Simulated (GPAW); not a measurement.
Consider InAs (zinc-blende (AlAs)1-x(InAs)x, x = 1, F-43m).

```xyz
16
Lattice="0.0000 6.0580 6.0580 6.0580 0.0000 6.0580 6.0580 6.0580 0.0000" Properties=species:S:1:pos:R:3 pbc="T T T"
In    0.0000    0.0000    0.0000
As    1.5145    1.5145    1.5145
In    3.0290    3.0290    0.0000
As    4.5435    4.5435    1.5145
In    3.0290    0.0000    3.0290
As    4.5435    1.5145    4.5435
In    6.0580    3.0290    3.0290
As    7.5725    4.5435    4.5435
In    0.0000    3.0290    3.0290
As    1.5145    4.5435    4.5435
In    3.0290    6.0580    3.0290
As    4.5435    7.5725    4.5435
In    3.0290    3.0290    6.0580
As    4.5435    4.5435    7.5725
In    6.0580    6.0580    6.0580
As    7.5725    7.5725    7.5725
```

Absorber: atom 2, with 4 In at 2.62 Å (tetrahedral). Method: GPAW, LDA, excited-electron core hole (neutral cell), 16-atom cell with 8.6 Å between holes, 4×4×4 k points, dipole transitions, Gaussian full width 2.14 eV up to 4 eV, rising linearly to 3.5 eV at 25 eV.

Where do the maxima of the As K edge fall?

Main maxima up to 27 eV above the zero (height): 3.4 eV (1.55), 12.6 eV (0.86) and 21.6 eV (0.98). A K edge sees empty p states on the absorber. 

The As K spectrum (energy from the lowest empty level; intensity scaled to a mean of 1 over the first 20 eV):

| E (eV) | intensity |
| --- | --- |
| -2.00 | 0.02 |
| -1.25 | 0.12 |
| -0.50 | 0.42 |
| 0.25 | 0.90 |
| 1.00 | 1.27 |
| 1.75 | 1.39 |
| 2.50 | 1.47 |
| 3.25 | 1.55 |
| 4.00 | 1.50 |
| 4.75 | 1.43 |
| 5.50 | 1.39 |
| 6.25 | 1.32 |
| 7.00 | 1.18 |
| 7.75 | 0.96 |
| 8.50 | 0.72 |
| 9.25 | 0.61 |
| 10.00 | 0.65 |
| 10.75 | 0.75 |
| 11.50 | 0.83 |
| 12.25 | 0.86 |
| 13.00 | 0.86 |
| 13.75 | 0.85 |
| 14.50 | 0.83 |
| 15.25 | 0.81 |
| 16.00 | 0.76 |
| 16.75 | 0.72 |
| 17.50 | 0.73 |
| 18.25 | 0.80 |
| 19.00 | 0.88 |
| 19.75 | 0.93 |
| 20.50 | 0.96 |
| 21.25 | 0.98 |
| 22.00 | 0.97 |
| 22.75 | 0.93 |
| 23.50 | 0.85 |
| 24.25 | 0.78 |
| 25.00 | 0.75 |
| 25.75 | 0.80 |
| 26.50 | 0.89 |
| 27.25 | 1.01 |
| 28.00 | 1.08 |

The script folds with a Gaussian, whereas the core hole's own line is a Lorentzian, so the onset is too steep and the first peak too high. The unit cell's mesh shows no gap over 0.35 eV. That is right for a metallic compound; for a small-gap or correlated insulator it would be the fault of the functional or of the assumed magnetic order, and the hole would be screened too well.

Measured cost of the runs behind these results (GPAW, LDA, InAs, 16 atoms, cutoff 400 eV), all on 4 MPI ranks of Arm Neoverse V2, shared host:

| run | k-mesh | spectrum's k-mesh | empty bands | core hole | wall time |
| --- | --- | --- | --- | --- | --- |
| SCF | 4×4×4 | – | – | – | 60 s |
| core-level spectrum | 3×3×3 | 4×4×4 | 227 | XCH | 4.4 min |

[Banner, clock and machine lines of the logs are left out without a mark of their own.]

[Logs are printed without paths, hosts, clocks, repeated set-up lines and the standing remarks that a program may print on its own settings, such as how far it seeks lower states.]

[Hosts, paths, dates, database ids (printed as entryN), source tags and the programs' standing remarks are cut or masked in the printed files.]

[Lists of maxima count a maximum above −3 eV only where it reaches 4 % of the highest in the window and stands out from its surroundings by 2 % of it (1.5 % where it reaches 55 %); shoulders and weaker maxima are passed over, and of the rest the first, up to two pre-edge ones and the few strongest are named.]
